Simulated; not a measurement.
# SiC/NbB2: a contact from a semiconductor to a metal, part 2 of 5

Wanted: barrier heights, local density of states and T(E) for SiC/NbB2. The semiconductor is SiC zinc blende(111), undoped, with its far face capped by hydrogen, and the metal is NbB2 AlB2(0001), in direct contact. After relaxation the nearest pair at the metal is B–Si at 2.89 Å, at a slant, too long for a bond. The common net has a side of 3.097 Å, which strains the semiconductor by +0.0 % and the metal by -0.4 %, against typed lattice constants near PBE's. The first steps treat the bulk crystals alone.

PBE DFT, plane waves, PAW files (the session's first sound run).

So far. Step 2 (Layer spacing of the electrode, 6 atoms, electrode SiC …): Little changed from the start: no atom moved by 0.005 Å and no cell edge by 0.1 %.

### Step 4. Relaxing the interfaces

System of this step: SiC/NbB2. The cell holds 21 atoms: 6 C, 6 Si, 6 B, 2 Nb and 1 H. Cell: a = 3.097 Å, b = 3.097 Å, c = 37.059 Å, α = 90.0°, β = 90.0°, γ = 120.0°. Vacuum lies along c.

The bonds at the contact set its dipole, and with it the barrier heights, so the interface is relaxed first in a short slab. The dipole correction removes the field between the unlike outer faces.

Contents of input.yaml:

```yaml
crystal:
  lattice:
    - [3.097, 0.0, 0.0]
    - [-1.5485, 2.6820806755, 0.0]
    - [0.0, 0.0, 37.0593311886]
  atoms:
    - { symbol: C, position: [0.0, 0.0, 0.2158700587] }
    - { symbol: Si, position: [0.33333333, 0.66666667, 0.2329296432] }
    - { symbol: C, position: [0.33333333, 0.66666667, 0.2841083967] }
    - { symbol: Si, position: [0.66666667, 0.33333333, 0.3011679812] }
    - { symbol: C, position: [0.66666667, 0.33333333, 0.3523467347] }
    - { symbol: Si, position: [0.0, 0.0, 0.3694063192] }
    - { symbol: C, position: [0.0, 0.0, 0.4212151333] }
    - { symbol: Si, position: [0.33333333, 0.66666667, 0.4382747177] }
    - { symbol: C, position: [0.33333333, 0.66666667, 0.4894534712] }
    - { symbol: Si, position: [0.66666667, 0.33333333, 0.5065130557] }
    - { symbol: C, position: [0.66666667, 0.33333333, 0.5576918092] }
    - { symbol: Si, position: [0.0, 0.0, 0.5747513937] }
    - { symbol: B, position: [0.33333333, 0.66666667, 0.6044335268] }
    - { symbol: B, position: [0.66666667, 0.33333333, 0.6044335268] }
    - { symbol: Nb, position: [0.0, 0.0, 0.6493576304] }
    - { symbol: B, position: [0.33333333, 0.66666667, 0.694281734] }
    - { symbol: B, position: [0.66666667, 0.33333333, 0.694281734] }
    - { symbol: Nb, position: [0.0, 0.0, 0.7392058376] }
    - { symbol: B, position: [0.33333333, 0.66666667, 0.7841299413] }
    - { symbol: B, position: [0.66666667, 0.33333333, 0.7841299413] }
    - { symbol: H, position: [0.0, 0.0, 0.1861879257] }
kpoints:
  mp_grid: { grid: [8, 8, 1] }
scf:
  occupations: { method: fermi_dirac, width: 0.1 }
  max_iter: 150
hamiltonian:
  xc: pbe
efield:
  axis: 3
  dipole_correction: true
relax:
  f_tol: 0.04
  max_steps: 60
output:
  forces: true
```

On the command line:

```bash
$ dft run input.yaml --threads 4 --pin off --max-ram 10240MiB --backend cpu --events-out ev --progress --plain --runs-dir out
```

Numbers of over 12 decimals in the logs are rounded to 6 here.

The program printed:

```text
[...]
Crystal: 21 atoms, lattice volume = 307.830 Å³
Basis set: ecut = 420 eV, 5979 PW (Γ), exchange–correlation on 48×48×500 points (8 copies of the dense FFT grid, shifted against one another)
Bands: 68, of which v1, the nominal top of the filled ones, is band 47 counted from 1 (46 counted from 0)
Symmetry: 6 space group operations
[...]
k-points: 10 of 64 (time reversal used)
[...]
SCF iter   1: F=—  HF=-15377.716439 eV  |F-HF|=—  |Δ(HF+E_count)|=         —  Δρ=6.17e-3  dr2=2.48e0  ethr=1.77e-3  p=-0.138 e·Å  D=-8.13e-2 V/Å  ΔV_dip=3.01 eV  dr2_dipole=6.82e-1  V_vac-E_F(+/−)=5.60/2.59 eV  ⟨swp⟩=13.7  Hψ=4835  notcnv=0  defer=31
efield: sawtooth ramp at fractional position 0.9352 (placed from the atoms, in the widest stretch of the axis that holds none; the zero of the levels goes with the place), width 0.1000; the density the first Hamiltonian is built on has a dipole p = -0.138 e·Å; the dipole correction subtracts the counter field D = -8.13e-2 V/Å, which shifts the + side's vacuum level by +3.01 eV against the − side's; the planar-averaged density in the ramp window peaks in size at 5.3e-5 e/Å³
[...]
SCF iter   2: F=—  HF=-15378.356568 eV  |F-HF|=—  |Δ(HF+E_count)|=   6.40e-1  Δρ=2.00e-2  dr2=4.43e1  ethr=1.77e-3  p=0.009 e·Å  D=5.16e-3 V/Å  ΔV_dip=-0.19 eV  dr2_dipole=4.33e1  V_vac-E_F(+/−)=6.04/6.23 eV  ⟨swp⟩=4.7  Hψ=1182  notcnv=0  defer=75  recentre
[...]
SCF iter  12: F=-15377.561745 eV  HF=-15377.561762 eV  |F-HF|=1.73e-5  |Δ(HF+E_count)|=   4.26e-5  Δρ=4.87e-5  dr2=1.45e-5  ethr=4.30e-8  p=-0.164 e·Å  D=-9.67e-2 V/Å  ΔV_dip=3.58 eV  dr2_dipole=7.60e-6  V_vac-E_F(+/−)=6.17/2.59 eV  ⟨swp⟩=4.0  Hψ=2881  notcnv=0
SCF 1 converged in 12 iterations: F = -15377.561745 eV  dr2 = 1.45e-5
[...]
relax step   1: F+E_penalty+E_count = -15377.56174454 eV  Δ(F+E_penalty+E_count) = +0.000e0 eV  max|allowed force component| = 4.587e0 eV/Å  Δτ_max = 0.0000 Å  (12 SCF iters, dr2 threshold 4.00e-5 eV, accepted)
[...]
SCF iter   1: F=—  HF=-15378.546218 eV  |F-HF|=—  |Δ(HF+E_count)|=         —  Δρ=9.66e-3  dr2=1.46e0  ethr=1.71e-3  p=-0.164 e·Å  D=-9.67e-2 V/Å  ΔV_dip=3.58 eV  dr2_dipole=1.80e-1  V_vac-E_F(+/−)=6.10/2.52 eV  ⟨swp⟩=1.2  Hψ=2573  notcnv=0  defer=69
efield: sawtooth ramp at fractional position 0.9352 (handed on by an earlier solve), width 0.1000; the density the first Hamiltonian is built on has a dipole p = -0.164 e·Å; the dipole correction subtracts the counter field D = -9.67e-2 V/Å, which shifts the + side's vacuum level by +3.58 eV against the − side's; the planar-averaged density in the ramp window peaks in size at 4.2e-6 e/Å³
[...]
SCF iter   2: F=—  HF=-15378.471255 eV  |F-HF|=—  |Δ(HF+E_count)|=   7.50e-2  Δρ=6.38e-3  dr2=3.20e-1  ethr=1.57e-3  p=-0.194 e·Å  D=-1.14e-1 V/Å  ΔV_dip=4.22 eV  dr2_dipole=3.50e-3  V_vac-E_F(+/−)=6.15/1.93 eV  ⟨swp⟩=3.6  Hψ=1364  notcnv=0  defer=71
[...]
SCF iter   7: F=-15378.385595 eV  HF=-15378.385607 eV  |F-HF|=1.13e-5  |Δ(HF+E_count)|=   8.24e-6  Δρ=5.62e-5  dr2=1.59e-5  ethr=1.08e-7  p=-0.173 e·Å  D=-1.02e-1 V/Å  ΔV_dip=3.78 eV  dr2_dipole=1.54e-6  V_vac-E_F(+/−)=6.15/2.37 eV  ⟨swp⟩=3.9  Hψ=2691  notcnv=0
SCF 2 converged in 7 iterations: F = -15378.385595 eV  dr2 = 1.59e-5
relax step   2: F+E_penalty+E_count = -15378.38559525 eV  Δ(F+E_penalty+E_count) = -8.239e-1 eV  max|allowed force component| = 2.484e0 eV/Å  Δτ_max = 0.1359 Å  (7 SCF iters, dr2 threshold 1.00e-4 eV, accepted)
[...]
SCF iter   7: F=-15379.116171 eV  HF=-15379.116195 eV  |F-HF|=2.39e-5  |Δ(HF+E_count)|=   4.96e-6  Δρ=7.32e-5  dr2=3.42e-5  ethr=1.08e-7  p=-0.176 e·Å  D=-1.03e-1 V/Å  ΔV_dip=3.83 eV  dr2_dipole=7.12e-6  V_vac-E_F(+/−)=6.21/2.38 eV  ⟨swp⟩=4.2  Hψ=2967  notcnv=0
SCF 3 converged in 7 iterations: F = -15379.116171 eV  dr2 = 3.42e-5
relax step   3: F+E_penalty+E_count = -15379.11617149 eV  Δ(F+E_penalty+E_count) = -7.306e-1 eV  max|allowed force component| = 1.611e0 eV/Å  Δτ_max = 0.2000 Å  (7 SCF iters, dr2 threshold 1.00e-4 eV, accepted)
[...]
relax step   4: F+E_penalty+E_count = -15379.96983500 eV  Δ(F+E_penalty+E_count) = -8.537e-1 eV  max|allowed force component| = 1.394e0 eV/Å  Δτ_max = 0.1922 Å  (8 SCF iters, dr2 threshold 1.00e-4 eV, accepted)
[...]
relax step   5: F+E_penalty+E_count = -15380.41047833 eV  Δ(F+E_penalty+E_count) = -4.406e-1 eV  max|allowed force component| = 1.427e0 eV/Å  Δτ_max = 0.1946 Å  (9 SCF iters, dr2 threshold 1.00e-4 eV, accepted)
[...]
relax step   6: F+E_penalty+E_count = -15380.71383850 eV  Δ(F+E_penalty+E_count) = -3.034e-1 eV  max|allowed force component| = 5.261e-1 eV/Å  Δτ_max = 0.2000 Å  (13 SCF iters, dr2 threshold 1.00e-4 eV, accepted)
[...]
relax step   7: F+E_penalty+E_count = -15380.84103225 eV  Δ(F+E_penalty+E_count) = -1.272e-1 eV  max|allowed force component| = 1.856e-1 eV/Å  Δτ_max = 0.2000 Å  (13 SCF iters, dr2 threshold 3.76e-5 eV, accepted)
[...]
relax step   8: F+E_penalty+E_count = -15380.84921229 eV  Δ(F+E_penalty+E_count) = -8.180e-3 eV  max|allowed force component| = 9.824e-2 eV/Å  Δτ_max = 0.0552 Å  (9 SCF iters, dr2 threshold 4.29e-6 eV, accepted)
SCF iter   1: F=—  HF=-15380.850554 eV  |F-HF|=—  |Δ(HF+E_count)|=         —  Δρ=7.24e-4  dr2=4.28e-3  ethr=2.55e-5  p=-0.150 e·Å  D=-8.79e-2 V/Å  ΔV_dip=3.26 eV  dr2_dipole=3.53e-4  V_vac-E_F(+/−)=6.17/2.91 eV  ⟨swp⟩=2.4  Hψ=1380  notcnv=0  defer=84
efield: sawtooth ramp at fractional position 0.9392 (placed anew in the vacuum of the place that an earlier solve handed on: the zero of the levels moves with the ramp), width 0.1000; the density the first Hamiltonian is built on has a dipole p = -0.150 e·Å; the dipole correction subtracts the counter field D = -8.79e-2 V/Å, which shifts the + side's vacuum level by +3.26 eV against the − side's; the planar-averaged density in the ramp window peaks in size at 7.8e-6 e/Å³
[...]
SCF iter   2: F=—  HF=-15380.851129 eV  |F-HF|=—  |Δ(HF+E_count)|=   5.75e-4  Δρ=5.16e-4  dr2=4.44e-3  ethr=4.60e-6  p=-0.138 e·Å  D=-8.14e-2 V/Å  ΔV_dip=3.02 eV  dr2_dipole=1.93e-3  V_vac-E_F(+/−)=6.19/3.17 eV  ⟨swp⟩=2.5  Hψ=1191  notcnv=0  defer=85
[...]
SCF iter  10: F=-15380.849910 eV  HF=-15380.849910 eV  |F-HF|=3.09e-8  |Δ(HF+E_count)|=   1.05e-8  Δρ=1.87e-6  dr2=4.29e-8  ethr=1.08e-10  p=-0.149 e·Å  D=-8.75e-2 V/Å  ΔV_dip=3.24 eV  dr2_dipole=2.13e-9  V_vac-E_F(+/−)=6.17/2.93 eV  ⟨swp⟩=4.8  Hψ=2087  notcnv=0
SCF 9 converged in 10 iterations: F = -15380.849910 eV  dr2 = 4.29e-8
relax step   9: F+E_penalty+E_count = -15380.84990970 eV  Δ(F+E_penalty+E_count) = -6.974e-4 eV  max|allowed force component| = 1.598e-2 eV/Å  Δτ_max = 0.0063 Å  (10 SCF iters, accepted)
SCF converged after 10 iterations
Free energy (F): -15380.849910 eV
[...]
Internal energy: -15380.741753 eV  (E = F + TS)
E sigma→0 (E₀):  -15380.795831 eV
Entropy (-TS):   -0.108157 eV (-5.150 meV/atom)
Fermi energy:    6.375162 eV
Dipole field:    D = -0.087434 V/Å  (p = -0.148740 e·Å, saw-weighted, corrected)
Work function:   Φ+ = 6.1697 eV   Φ− = 2.9297 eV
Levels:          The Fermi level and band energies are counted from a zero that moves with the ramp; work functions are not
[...]
--- Forces (eV/Å), atoms counted from 1 ---
  atom   1  C      0.00000000    -0.00000000     0.00123850
  atom   2  Si     0.00000000     0.00000000    -0.00151780
  atom   3  C      0.00000000    -0.00000000    -0.00003132
  atom   4  Si    -0.00000000     0.00000000    -0.00141443
  atom   5  C      0.00000000    -0.00000000     0.00214213
  atom   6  Si     0.00000000     0.00000000    -0.00294240
  atom   7  C      0.00000000    -0.00000000     0.00941677
  atom   8  Si    -0.00000000     0.00000000    -0.01597606
  atom   9  C      0.00000000    -0.00000000     0.01341119
  atom  10  Si     0.00000000     0.00000000    -0.00639127
  atom  11  C      0.00000000    -0.00000000    -0.00284302
  atom  12  Si     0.00000000     0.00000000     0.00171929
  atom  13  B      0.00000000    -0.00000000     0.01024722
  atom  14  B      0.00000000     0.00000000    -0.00388128
  atom  15  Nb    -0.00000000    -0.00000000    -0.00440244
  atom  16  B      0.00000000    -0.00000000     0.00434071
  atom  17  B      0.00000000     0.00000000    -0.00451417
  atom  18  Nb     0.00000000    -0.00000000     0.00363640
  atom  19  B      0.00000000    -0.00000000     0.00033597
  atom  20  B      0.00000000     0.00000000    -0.00058870
  atom  21  H     -0.00000000     0.00000000    -0.00199028
  max |Σ_I F_I| component: 4.99e-6 eV/Å
--- Relaxed structure (9 steps of the walk, 9 accepted, 0 SCFs on fresh bases) ---
  F+E_penalty+E_count = -15380.84990970 eV   max|allowed force component| = 1.598e-2 eV/Å
  atoms:
    - { symbol: C, position: [-2.0484587260379015e-17, -5.8527392172511384e-18, 0.204424] }
    - { symbol: Si, position: [0.333333, 0.666667, 0.220511] }
    - { symbol: C, position: [0.333333, 0.666667, 0.271654] }
    - { symbol: Si, position: [0.666667, 0.333333, 0.288741] }
    - { symbol: C, position: [0.666667, 0.333333, 0.339903] }
    - { symbol: Si, position: [-2.2281744600635945e-17, -6.3662127430388375e-18, 0.356956] }
[...]
- { symbol: Si, position: [0.333333, 0.666667, 0.425165] }
    - { symbol: C, position: [0.333333, 0.666667, 0.476379] }
    - { symbol: Si, position: [0.666667, 0.333333, 0.493432] }
    - { symbol: C, position: [0.666667, 0.333333, 0.544869] }
    - { symbol: Si, position: [-2.205249926803758e-17, -6.300714076582164e-18, 0.562430] }
    - { symbol: B, position: [0.333333, 0.666667, 0.623734] }
    - { symbol: B, position: [0.666667, 0.333333, 0.625592] }
    - { symbol: Nb, position: [3.8539266792183684e-17, 1.1011219083481044e-17, 0.670891] }
    - { symbol: B, position: [0.333333, 0.666667, 0.714831] }
    - { symbol: B, position: [0.666667, 0.333333, 0.715109] }
    - { symbol: Nb, position: [3.581221259231616e-17, 1.0232060740661774e-17, 0.759216] }
    - { symbol: B, position: [0.333333, 0.666667, 0.803841] }
    - { symbol: B, position: [0.666667, 0.333333, 0.803782] }
    - { symbol: H, position: [-2.077192050125101e-17, -5.9348344289288535e-18, 0.174582] }
```

Elapsed: 54 s, on 4 threads of Arm Neoverse V2, shared host; peak memory 0.84 GiB; 3.5 min of CPU time.

Step by step:

```
step  energy less that of the first step (eV)  largest force component (eV/Å)
   1                                   0.0000                          4.5867
   2                                  -0.8238                          2.4838
   3                                  -1.5544                          1.6109
   4                                  -2.4081                          1.3940
   5                                  -2.8487                          1.4268
   6                                  -3.1521                          0.5261
   7                                  -3.2793                          0.1856
   8                                  -3.2875                          0.0982
   9                                  -3.2882                          0.0160
```

The run keeps the 6 symmetry operations that it works with, so distortions that break them were not tested.

The atoms that moved most (Å):

```
atom     dx     dy     dz  length
Nb15  0.000  0.000  0.798   0.798
 B14  0.000  0.000  0.784   0.784
 B17  0.000  0.000  0.772   0.772
 B16  0.000  0.000  0.762   0.762
Nb18  0.000  0.000  0.742   0.742
 B19  0.000  0.000  0.730   0.730
 B20  0.000  0.000  0.728   0.728
 B13  0.000  0.000  0.715   0.715
```

This step gave:

- free energy: -15380.8499 eV
- Fermi energy: 6.375 eV

The largest force component on a free atom ends at 0.016 eV/Å. At one or more of this run's solves the program warned of density in the dipole ramp over its bound, where dipole, forces and levels can be off.

(Continued in part 3 of 5.)

[Logs are printed without paths, hosts, clocks, repeated set-up lines and the standing remarks that a program may print on its own settings, such as how far it seeks lower states.]

[Hosts, paths, dates, database ids (printed as entryN), source tags and the programs' standing remarks are cut or masked in the printed files.]
